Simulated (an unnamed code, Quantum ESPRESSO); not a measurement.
# 1T-MgF2, 2 layers, AA' stacking in an electric field, part 2 of 6

Wanted: polarisability and gap of 1T-MgF2, 2 layers, AA' stacking against a perpendicular field.

Quantum ESPRESSO 7.5; plane-wave DFT, vdW-DF-cx, GBRV ultrasoft pseudopotentials made under PBE; geometry and cross-check by the unnamed code with PAW datasets.

So far: Starting point; Relaxation with the unnamed code.

## (3) Self-consistent run: no field

The zero-field run is the reference. tefield and dipfield are on already, so that all runs share k-points and boundary.

Level of this step: plane-wave DFT, vdW-DF-cx, GBRV ultrasoft pseudopotentials made under PBE (Quantum ESPRESSO 7.5). input_dft overrides the functional of the files.

Contents of f0.in:

```
&control
  prefix = 'f0'
  outdir = './out'
  pseudo_dir = './pseudo'
  calculation = 'scf'
  tprnfor = .true.
  tefield = .true.
  dipfield = .true.
/
&system
  ibrav = 0
  nat = 6
  ntyp = 2
  ecutwfc = 40
  ecutrho = 200
  input_dft = 'vdw-df-cx'
  occupations = 'smearing'
  smearing = 'fd'
  degauss = 0.004
  edir = 3
  emaxpos = 0.97
  eopreg = 0.04
  eamp = 0.0
/
&electrons
  conv_thr = 1e-09
  mixing_beta = 0.4
  electron_maxstep = 120
  mixing_mode = 'plain'
/
ATOMIC_SPECIES
  F   18.9984  f_pbe_v1.4.uspp.F.UPF
  Mg  24.3050  mg_pbe_v1.4.uspp.F.UPF
CELL_PARAMETERS angstrom
  3.09952132888908 -0.00000000000000 0.00000000000000
  -1.54976066444454 2.68426421038964 -0.00000000000000
  0.00000000000000 0.00000000000000 23.87770876400000
ATOMIC_POSITIONS crystal
  F   0.666666666667 0.333333333333 0.370298319666
  Mg  0.000000000000 0.000000000000 0.409866665472
  F   0.333333333333 0.666666666667 0.449123438339
  F   0.666666666667 0.333333333333 0.550933583254
  Mg  0.333333333333 0.666666666667 0.590099570252
  F   -0.000000000000 0.000000000000 0.629678423018
K_POINTS automatic
  12 12 1 0 0 0
```

On the command line:

```console
OMP_NUM_THREADS=1 mpirun -n 4 pw.x -nk 4 -in f0.in > f0.out
```

Output:

```text
Program PWSCF v.7.5 starts
[citation notice left out]

     Parallel version (MPI & OpenMP), running on       4 processor cores
     Number of MPI processes:                 4
     Threads/MPI process:                     1

     MPI processes distributed on     1 nodes
[...]
Current dimensions of program PWSCF are:
     Max number of different atomic species (ntypx) = 10
     Max number of k-points (npk) =  40000
     Max angular momentum in pseudopotentials (lmaxx) =  4
     Presently no symmetry can be used with electric field

     IMPORTANT: XC functional enforced from input :
     Exchange-correlation= VDW-DF-CX
                           (   1   4  27   0   1   0   0)
     Any further DFT definition will be discarded
     Please, verify this is what you really want

     K-points division:     npool     =       4
     Subspace diagonalization in iterative solution of the eigenvalue problem:
     a serial algorithm will be used

     G-vector sticks info
     --------------------
     sticks:   dense  smooth     PW     G-vecs:    dense   smooth      PW
     Sum         475     379    121                64073    45919    9083

     Using Slab Decomposition

     bravais-lattice index     =            0
     lattice parameter (alat)  =       5.8572  a.u.
     unit-cell volume          =    1340.6306 (a.u.)^3
     number of atoms/cell      =            6
     number of atomic types    =            2
     number of electrons       =        48.00
     number of Kohn-Sham states=           29
     kinetic-energy cutoff     =      40.0000  Ry
     charge density cutoff     =     200.0000  Ry
     scf convergence threshold =      1.0E-09
     mixing beta               =       0.4000
     number of iterations used =            8  plain     mixing
     Exchange-correlation= VDW-DF-CX
                           (   1   4  27   0   1   0   0)

     celldm(1)=   5.857246  celldm(2)=   0.000000  celldm(3)=   0.000000
     celldm(4)=   0.000000  celldm(5)=   0.000000  celldm(6)=   0.000000

     crystal axes: (cart. coord. in units of alat)
               a(1) = (   1.000000  -0.000000   0.000000 )
               a(2) = (  -0.500000   0.866025  -0.000000 )
               a(3) = (   0.000000   0.000000   7.703676 )

     reciprocal axes: (cart. coord. in units 2 pi/alat)
               b(1) = (  1.000000  0.577350 -0.000000 )
               b(2) = (  0.000000  1.154701 -0.000000 )
               b(3) = (  0.000000  0.000000  0.129808 )

     PseudoPot. # 1 for F  read from file:
     ./pseudo/f_pbe_v1.4.uspp.F.UPF
     Pseudo is Ultrasoft, Zval =  7.0
     Generated by new atomic code, or converted to UPF format
     Using radial grid of  799 points,  4 beta functions with:
                l(1) =   0
                l(2) =   0
                l(3) =   1
                l(4) =   1
     Q(r) pseudized with  8 coefficients,  rinner =    0.950   0.950   0.950

     PseudoPot. # 2 for Mg read from file:
     ./pseudo/mg_pbe_v1.4.uspp.F.UPF
     Pseudo is Ultrasoft, Zval = 10.0
     Generated by new atomic code, or converted to UPF format
     Using radial grid of  821 points,  7 beta functions with:
                l(1) =   0
                l(2) =   0
                l(3) =   0
                l(4) =   1
                l(5) =   1
                l(6) =   2
                l(7) =   2
     Q(r) pseudized with  8 coefficients,  rinner =    1.200   1.200   1.200
                                                       1.200   1.200

     atomic species   valence    mass     pseudopotential
     F                 7.00    18.99840     F ( 1.00)
     Mg               10.00    24.30500     Mg( 1.00)

     No symmetry found

   Cartesian axes

     site n.     atom                  positions (alat units)
         1        F      tau(   1) = (   0.5000000   0.2886751   2.8526584  )
         2        Mg     tau(   2) = (   0.0000000   0.0000000   3.1574801  )
         3        F      tau(   3) = (  -0.0000000   0.5773503   3.4599016  )
         4        F      tau(   4) = (   0.5000000   0.2886751   4.2442139  )
         5        Mg     tau(   5) = (  -0.0000000   0.5773503   4.5459360  )
         6        F      tau(   6) = (   0.0000000   0.0000000   4.8508387  )

     number of k points=    74  Fermi-Dirac smearing, width (Ry)=  0.0040
                       cart. coord. in units 2pi/alat
        k(    1) = (   0.0000000   0.0000000   0.0000000), wk =   0.0138889
        k(    2) = (   0.0000000   0.0962250   0.0000000), wk =   0.0277778
        k(    3) = (   0.0000000   0.1924501   0.0000000), wk =   0.0277778
        k(    4) = (   0.0000000   0.2886751   0.0000000), wk =   0.0277778
        k(    5) = (   0.0000000   0.3849002   0.0000000), wk =   0.0277778
        k(    6) = (   0.0000000   0.4811252   0.0000000), wk =   0.0277778
        k(    7) = (   0.0000000  -0.5773503   0.0000000), wk =   0.0138889
        k(    8) = (   0.0833333   0.0481125   0.0000000), wk =   0.0277778
        k(    9) = (   0.0833333   0.1443376   0.0000000), wk =   0.0277778
        k(   10) = (   0.0833333   0.2405626   0.0000000), wk =   0.0277778
[...]
k(   74) = (  -0.5000000  -0.8660254   0.0000000), wk =   0.0138889

     Dense  grid:    64073 G-vectors     FFT dimensions: (  27,  27, 216)

     Smooth grid:    45919 G-vectors     FFT dimensions: (  24,  24, 192)

     Initial potential from superposition of free atoms

     starting charge      47.3995, renormalised to      48.0000

     negative rho (up, down):  6.634E-04 0.000E+00

     %%%%%%%%%%%%%%%%%%%%%%%%%%%%%%%%%%%%%%%%%%%%%%%%%%%%%%%%%%%%%%%%%%%%%%%%
     %                                                                      %
     % You are using vdW-DF, which was implemented by the Thonhauser group. %
     % Please cite the following two papers that made this development      %
     % possible and the two reviews that describe the various versions:     %
     %                                                                      %
     %   T. Thonhauser et al., PRL 115, 136402 (2015).                      %
     %   T. Thonhauser et al., PRB 76, 125112 (2007).                       %
     %   K. Berland et al., Rep. Prog. Phys. 78, 066501 (2015).             %
     %   D.C. Langreth et al., J. Phys.: Condens. Matter 21, 084203 (2009). %
     %                                                                      %
[...]
Self-consistent Calculation

     iteration #  1     ecut=    40.00 Ry     beta= 0.40
     Davidson diagonalization with overlap
     ethr =  1.00E-02,  avg # of iterations =  9.0

     Threshold (ethr) on eigenvalues was too large:
     Diagonalizing with lowered threshold

     Davidson diagonalization with overlap
     ethr =  8.76E-04,  avg # of iterations =  1.4

     negative rho (up, down):  3.866E-04 0.000E+00

     Adding external electric field

     Computed dipole along edir(3) :
        Dipole               -0.0045 Ry au,         -0.0114 Debye
        Dipole field         -0.0000 Ry au,

        Potential amp.        0.0036 Ry
        Total length         43.3174 bohr

     total energy              =    -445.47280906 Ry
     estimated scf accuracy    <       0.42683626 Ry

     iteration #  2     ecut=    40.00 Ry     beta= 0.40
[...]
negative rho (up, down):  2.650E-04 0.000E+00

[...]
Dipole               -0.0066 Ry au,         -0.0167 Debye
[...]
total energy              =    -445.54382904 Ry
     estimated scf accuracy    <       0.03642542 Ry

     iteration #  3     ecut=    40.00 Ry     beta= 0.40
[...]
negative rho (up, down):  2.553E-04 0.000E+00

[...]
Dipole               -0.0081 Ry au,         -0.0205 Debye
[...]
total energy              =    -445.54499309 Ry
     estimated scf accuracy    <       0.01011924 Ry

     iteration #  4     ecut=    40.00 Ry     beta= 0.40
[...]
negative rho (up, down):  2.649E-04 0.000E+00

[...]
Dipole               -0.0076 Ry au,         -0.0193 Debye
[...]
total energy              =    -445.54605872 Ry
     estimated scf accuracy    <       0.00060430 Ry

     iteration #  5     ecut=    40.00 Ry     beta= 0.40
[...]
negative rho (up, down):  2.738E-04 0.000E+00

[...]
Dipole               -0.0075 Ry au,         -0.0191 Debye
[...]
total energy              =    -445.54616823 Ry
     estimated scf accuracy    <       0.00007781 Ry

     iteration #  6     ecut=    40.00 Ry     beta= 0.40
[...]
negative rho (up, down):  2.831E-04 0.000E+00

[...]
Dipole               -0.0075 Ry au,         -0.0190 Debye
[...]
total energy              =    -445.54618963 Ry
     estimated scf accuracy    <       0.00000211 Ry

     iteration #  7     ecut=    40.00 Ry     beta= 0.40
[...]
negative rho (up, down):  2.899E-04 0.000E+00

[...]
Dipole               -0.0075 Ry au,         -0.0190 Debye
[...]
total energy              =    -445.54619014 Ry
     estimated scf accuracy    <       0.00000121 Ry

     iteration #  8     ecut=    40.00 Ry     beta= 0.40
[...]
negative rho (up, down):  2.945E-04 0.000E+00

[...]
Dipole               -0.0075 Ry au,         -0.0190 Debye
[...]
total energy              =    -445.54619039 Ry
     estimated scf accuracy    <       0.00000002 Ry

     iteration #  9     ecut=    40.00 Ry     beta= 0.40
[...]
negative rho (up, down):  3.022E-04 0.000E+00

[...]
Dipole               -0.0075 Ry au,         -0.0190 Debye
[...]
End of self-consistent calculation

          k = 0.0000 0.0000 0.0000 (  5689 PWs)   bands (ev):

   -76.6400 -76.5564 -43.4193 -43.3755 -43.3755 -43.3351 -43.2923 -43.2923
   -26.1966 -26.0895 -25.3390 -25.2316  -8.1655  -7.7846  -7.0864  -7.0864
    -7.0005  -7.0005  -6.4698  -6.4239  -6.4239  -6.3365  -6.3365  -5.9466
     1.3743   1.9623   2.9385   3.5683   3.6009

          k = 0.0000 0.0962 0.0000 (  5665 PWs)   bands (ev):

   -76.6398 -76.5562 -43.4185 -43.3792 -43.3762 -43.3343 -43.2960 -43.2931
   -26.1659 -26.0600 -25.3397 -25.2341  -8.1425  -7.8078  -7.2475  -7.1599
    -7.1124  -7.0237  -6.5361  -6.4673  -6.4376  -6.3482  -6.3084  -5.9012
     1.6159   2.1557   3.0847   3.7159   3.7609

          k = 0.0000 0.1925 0.0000 (  5684 PWs)   bands (ev):

   -76.6391 -76.5555 -43.4165 -43.3892 -43.3782 -43.3323 -43.3061 -43.2950
   -26.0797 -25.9772 -25.3433 -25.2426  -8.1038  -7.9110  -7.6167  -7.4514
    -7.1815  -7.0859  -6.7860  -6.6228  -6.4758  -6.3810  -6.1435  -5.8551
     2.2690   2.6940   3.5198   4.1485   4.2382

          k = 0.0000 0.2887 0.0000 (  5696 PWs)   bands (ev):

   -76.6382 -76.5546 -43.4140 -43.4027 -43.3809 -43.3298 -43.3195 -43.2977
   -25.9545 -25.8573 -25.3539 -25.2601  -8.2019  -8.1363  -7.9575  -7.7642
    -7.2718  -7.1681  -6.9784  -6.6620  -6.5291  -6.4273  -6.0636  -5.8773
     3.1934   3.4989   4.2269   4.8578   5.0003

          k = 0.0000 0.3849 0.0000 (  5746 PWs)   bands (ev):

   -76.6373 -76.5537 -43.4173 -43.4101 -43.3835 -43.3341 -43.3260 -43.3004
   -25.8146 -25.7236 -25.3773 -25.2900  -8.5310  -8.4483  -8.1274  -7.9992
    -7.3582  -7.2474  -6.9521  -6.5851  -6.5836  -6.4750  -6.0989  -5.9584
     4.2833   4.5151   5.1574   5.8386   5.9870

          k = 0.0000 0.4811 0.0000 (  5750 PWs)   bands (ev):

   -76.6366 -76.5530 -43.4269 -43.4085 -43.3855 -43.3438 -43.3243 -43.3024
   -25.6897 -25.6047 -25.4154 -25.3322  -8.7980  -8.7016  -8.2484  -8.1447
    -7.4193  -7.3037  -6.7762  -6.6238  -6.5106  -6.4679  -6.2314  -6.0606
     5.4749   5.6949   6.2227   7.0427   7.0968

[...]
the Fermi energy is    -1.9023 ev

!    total energy              =    -445.54619011 Ry
     estimated scf accuracy    <          7.0E-10 Ry
     smearing contrib. (-TS)   =       0.00000000 Ry
     internal energy E=F+TS    =    -445.54619011 Ry

     The total energy is F=E-TS. E is the sum of the following terms:
     one-electron contribution =   -3568.24197336 Ry
     hartree contribution      =    1786.10242285 Ry
     xc contribution           =     -71.22879984 Ry
     ewald contribution        =    1407.82215972 Ry
     electric field correction =       0.00000052 Ry

     convergence has been achieved in   9 iterations

     Forces acting on atoms (cartesian axes, Ry/au):

     atom    1 type  1   force =    -0.00000001   -0.00000000    0.00132939
     atom    2 type  2   force =    -0.00000001    0.00000003   -0.00223312
     atom    3 type  1   force =     0.00000003    0.00000001   -0.00091062
     atom    4 type  1   force =     0.00000002   -0.00000001    0.00101482
     atom    5 type  2   force =    -0.00000004   -0.00000001    0.00209833
     atom    6 type  1   force =     0.00000001   -0.00000002   -0.00129879

     Total force =     0.003834     Total SCF correction =     0.000057

[...]
=------------------------------------------------------------------------------=
   JOB DONE.
=------------------------------------------------------------------------------=
[...]
[key lines of the parts left out:]
Dipole field         -0.0001 Ry au,
```

This step gave:

- free energy: -6061.9647 eV
- Fermi energy: -1.902 eV
- dipole along the normal: -0.003956 e·Å
- valence top, on the run's zero: -5.855 eV
- conduction bottom, on the run's zero: 1.374 eV
- gap by band count: 7.229 eV

The run needed 9 iterations to bring the estimated error under 1e-09 Ry; the largest force on any atom, held or free, is 0.06 eV/Å.

## (4) Electrostatic potential

plot_num = 11 writes the bare and Hartree potential. It leaves out exchange and correlation, which fade slowly, so it flattens close to the surface.

Contents of f0.pot.in:

```
&inputpp
  prefix = 'f0'
  outdir = './out'
  filplot = 'f0.pot.dat'
  plot_num = 11
/
```

On the command line:

```console
OMP_NUM_THREADS=1 mpirun -n 4 pp.x -in f0.pot.in > f0.pot.out
```

This step gave:

| Item | Value |
| --- | --- |
| slope of the potential above | 1.06e-5 eV/Å |
| upper vacuum line continued to the top atoms, over the valence top | 9.782 eV |
| slope of the potential below | -1.51e-5 eV/Å |
| lower vacuum line continued to the bottom atoms, over the valence top | 9.696 eV |
| vacuum level at the upper face over the valence top of the mesh | 9.782 eV |
| vacuum level at the lower face over the valence top of the mesh | 9.696 eV |

The vacuum is flat to 0.1 meV/Å, so its level is well defined. Inside the slab the curve depends on the local part of the pseudopotentials; only the vacuum level has a meaning of its own.

(Part 2 of 6 ends here.)

[Logs are printed without paths, hosts, clocks, repeated set-up lines and the standing remarks that a program may print on its own settings, such as how far it seeks lower states.]

[Hosts, paths, dates, database ids (printed as entryN), source tags and the programs' standing remarks are cut or masked in the printed files.]

[Maps of the electrostatic potential energy from the unnamed code leave out the sawtooth potential of an applied field or a dipole correction, so their vacuum need not be flat; planar profiles and work functions include it.]
